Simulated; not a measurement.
# FeCo/AlN/Ag: conductance against the thickness of the layer, part 7 of 7

Aim: the conductance of FeCo/AlN/Ag junctions as the barrier thickens. The lower electrode is FeCo B2(001), the upper one Ag fcc(001); the barrier is AlN rock salt(001) (non-polar). In the first transport cell, after relaxation, the nearest pair of electrode and barrier is Co–N at 2.04 Å, along the normal, at the lower face and Ag–N at 2.59 Å, along the normal, at the upper one. All share a net of side 2.859 Å, which strains the lower electrode by +0.7 %, the upper one by -2.6 % and the barrier by -0.7 %, against typed lattice constants near PBE's. The first steps treat the bulk electrodes alone.

PBE DFT, plane waves, PAW files (the session's first sound run).

So far, resistance-area product beyond the leads (Ω um²): step 6 (conductance on a fine mesh, atomic planes in the barrier 2 …) 0.0421; step 7 (29 atoms, atomic planes in the barrier 3, gap between the …) 0.209; step 8 (31 atoms, atomic planes in the barrier 4, gap between the …) 1.35; step 9 (33 atoms, atomic planes in the barrier 5, gap between the …) 7.83.

The structure was built from a prototype and need not be the compound's stable phase.

## 12. A repeat with changed settings

This step: PBE DFT, plane waves, PAW files; ballistic transmission by layer matching between semi-infinite leads; changed: output.transmission.e_range = [-0.1, 0.1], output.transmission.de = 0.05, output.transmission.leads = null.

System of this step: FeCo/AlN/Ag. The cell holds 31 atoms: 8 Co, 7 Fe, 4 N, 4 Al and 8 Ag. Its edges and angles: a = 2.859 Å, b = 2.859 Å, c = 59.368 Å, α = 90.0°, β = 90.0°, γ = 90.0°. Regions: left electrode, 15 atoms (8 Co and 7 Fe); barrier, 8 atoms (4 N and 4 Al); right electrode, 8 atoms (8 Ag). Vacuum lies along c.

This run repeats an earlier one, its twin (the spectrum run, 4 atomic planes between the electrodes), with three settings changed (output.transmission.e_range, output.transmission.de, output.transmission.leads; files written aside). It is meant to test what the energy window and step decide and whether the program finds a usable lead, or takes the one named. Where the input is shown as a difference, that is against the step before, not the twin.

File input.yaml:

```yaml
crystal:
  lattice:
    - [2.859, 0.0, 0.0]
    - [0.0, 2.859, 0.0]
    - [0.0, 0.0, 59.367820409]
  atoms:
    - { symbol: Co, position: [0.5, 0.5, 0.1179089943], spin: 1.7 }
    - { symbol: Fe, position: [0.0, 0.0, 0.1417109499], spin: 2.4 }
    - { symbol: Co, position: [0.5, 0.5, 0.1655129054], spin: 1.7 }
    - { symbol: Fe, position: [0.0, 0.0, 0.1893148609], spin: 2.4 }
    - { symbol: Co, position: [0.5, 0.5, 0.2131168165], spin: 1.7 }
    - { symbol: Fe, position: [0.0, 0.0, 0.236918772], spin: 2.4 }
    - { symbol: Co, position: [0.5, 0.5, 0.2607207276], spin: 1.7 }
    - { symbol: Fe, position: [0.0, 0.0, 0.2845226831], spin: 2.4 }
    - { symbol: Co, position: [0.5, 0.5, 0.3083246386], spin: 1.7 }
    - { symbol: Fe, position: [0.0, 0.0, 0.3321265942], spin: 2.4 }
    - { symbol: Co, position: [0.5, 0.5, 0.3559285497], spin: 1.7 }
    - { symbol: Fe, position: [0.0, 0.0, 0.3797305053], spin: 2.4 }
    - { symbol: Co, position: [0.5, 0.5, 0.4035324608], spin: 1.7 }
    - { symbol: Fe, position: [0.0, 0.0, 0.4273344163], spin: 2.4 }
    - { symbol: Co, position: [0.5, 0.5, 0.4487220681], spin: 1.7 }
    - { symbol: "N", position: [0.5, 0.5, 0.4830251061] }
    - { symbol: Al, position: [0.0, 0.0, 0.4817906115] }
    - { symbol: "N", position: [0.0, 0.0, 0.5173161099] }
    - { symbol: Al, position: [0.5, 0.5, 0.5171155893] }
    - { symbol: "N", position: [0.5, 0.5, 0.5518750917] }
    - { symbol: Al, position: [0.0, 0.0, 0.5515859732] }
    - { symbol: "N", position: [0.0, 0.0, 0.5866791494] }
    - { symbol: Al, position: [0.5, 0.5, 0.5861175162] }
    - { symbol: Ag, position: [0.0, 0.0, 0.6303890747] }
    - { symbol: Ag, position: [0.5, 0.5, 0.6657650769] }
    - { symbol: Ag, position: [0.0, 0.0, 0.7018193984] }
    - { symbol: Ag, position: [0.5, 0.5, 0.7378737198] }
    - { symbol: Ag, position: [0.0, 0.0, 0.7739280413] }
    - { symbol: Ag, position: [0.5, 0.5, 0.8099823627] }
    - { symbol: Ag, position: [0.0, 0.0, 0.8460366842] }
    - { symbol: Ag, position: [0.5, 0.5, 0.8820910057] }
magnetization:
  spin_polarized: true
kpoints:
  mp_grid: { grid: [10, 10, 1] }
scf:
  occupations: { method: fermi_dirac, width: 0.1 }
  max_iter: 150
hamiltonian:
  xc: pbe
output:
  transmission: { kmesh: [12, 12], e_range: [-0.1, 0.1], de: 0.05 }
  dos: { projected: true, e_range: [-6, 5], de: 0.05 }
  write_potential: true
  write_density: true
  volumetric_format: npy
```

Command:

```bash
$ dft run input.yaml --threads 4 --pin off --max-ram 10240MiB --backend cpu --events-out ev --progress --plain --runs-dir out
```

Numbers of over 12 decimals in the logs are rounded to 6 here.

Output:

```text
Engine: dft, aarch64-unknown-linux-gnu
Pseudopotentials: kind: paw
Pseudopotential: Co, paw, valence charge 17, recommended cutoff 420 eV (normal), Co.paw
Pseudopotential: Fe, paw, valence charge 16, recommended cutoff 420 eV (normal), Fe.paw
Pseudopotential: N, paw, valence charge 5, recommended cutoff 420 eV (normal), N.paw
Pseudopotential: Al, paw, valence charge 3, recommended cutoff 420 eV (normal), Al.paw
Pseudopotential: Ag, paw, valence charge 19, recommended cutoff 420 eV (normal), Ag.paw
Functional definition: PBE
  parameter kappa = 0.804
  parameter beta = 0.066725
  exchange = pbe_x(kappa = kappa, mu = beta*pi^2/3)
  correlation = pbe_c(beta = beta)
Crystal: 31 atoms, lattice volume = 485.265 Å³
Basis set: ecut = 420 eV, 9515 PW (Γ)
Bands: 278, of which v1, the nominal top of the filled ones, is band 216 counted from 1 (215 counted from 0)
Symmetry: 8 space group operations
Space group: P4mm (ITA 99), of the structure as read, at distance tolerance 7.9e-5 Å
Magnetic group: BNS 99.163 (UNI 823), of the structure as read, at distance tolerance 7.9e-5 Å
k-points: 21 of 100
Non-local potential: Co, projectors of the file, l = 0: 3, l = 1: 2, l = 2: 3, l = 3: 1
Non-local potential: Fe, projectors of the file, l = 0: 3, l = 1: 2, l = 2: 3, l = 3: 1
Non-local potential: N, projectors of the file, l = 0: 2, l = 1: 2, l = 2: 1
Non-local potential: Al, projectors of the file, l = 0: 2, l = 1: 2, l = 2: 1
Non-local potential: Ag, projectors of the file, l = 0: 3, l = 1: 2, l = 2: 2, l = 3: 1
PAW form: soft (Blöchl's): semilocal exchange-correlation on the pseudo side does not see the compensation charge
PAW one-centre angular grid: Co, 590 points (default); XC on 64 Gauss nodes
PAW one-centre angular grid: Fe, 590 points (default); XC on 64 Gauss nodes
PAW one-centre angular grid: N, 110 points (default); XC on 64 Gauss nodes
PAW one-centre angular grid: Al, 110 points (default); XC on 64 Gauss nodes
PAW one-centre angular grid: Ag, 590 points (default); XC on 64 Gauss nodes
Initial density: superposition of atomic densities (neutral atoms: chi_scale 0, normalization atom)
Starting moments: Σ|m| = 30.4 μB on 15 of 31 sites
Initial wavefunctions: pseudopotential atomic-orbital guess
Functional: x = pbe(κ = 0.804, μ = 0.219515), c = pbe(β = 0.066725)
```

The job ended after 76 s (4 threads of Arm Neoverse V1, shared host; peak memory 4.7 GiB).

The run was cut off at its time limit.

## 13. Summary of results

```json
{
 "1/G at 6.69 Å gap": "0.0438 Ω um²",
 "1/G at 12.8 Å gap": "7.83 Ω um²",
 "decay constant β": "0.85 Å⁻¹"
}
```

**Reading.** A fit of ln G against d gives β = 0.85 Å⁻¹, and step by step the slopes are 0.77, 0.91 and 0.86 Å⁻¹. They agree within a fifth, so G falls as one exponential, by a factor of ten every 2.7 Å. At the Fermi level the layers of the barrier in the wide-window run (4 planes) hold from 0.011 to 0.079 states an eV and atom. A semilocal functional narrows gaps, which tends to make the decay too slow. The program's largest error estimate on these conductances is 28 %, from the mesh across the current, in the run that gave 4.7e12 S/m². In 4 of these 4 runs a lead's potential steps by more than 25 meV, which the program flags as too much. No spin-orbit coupling, phonons, disorder or image charges enter; the interfaces are ordered, one cell wide and lattice-matched by strain. Semilocal gaps are too small, which can bring a band edge of the barrier nearer to the Fermi level than it is.

[Logs are printed without paths, hosts, clocks, repeated set-up lines and the standing remarks that a program may print on its own settings, such as how far it seeks lower states.]

[Hosts, paths, dates, database ids (printed as entryN), source tags and the programs' standing remarks are cut or masked in the printed files.]
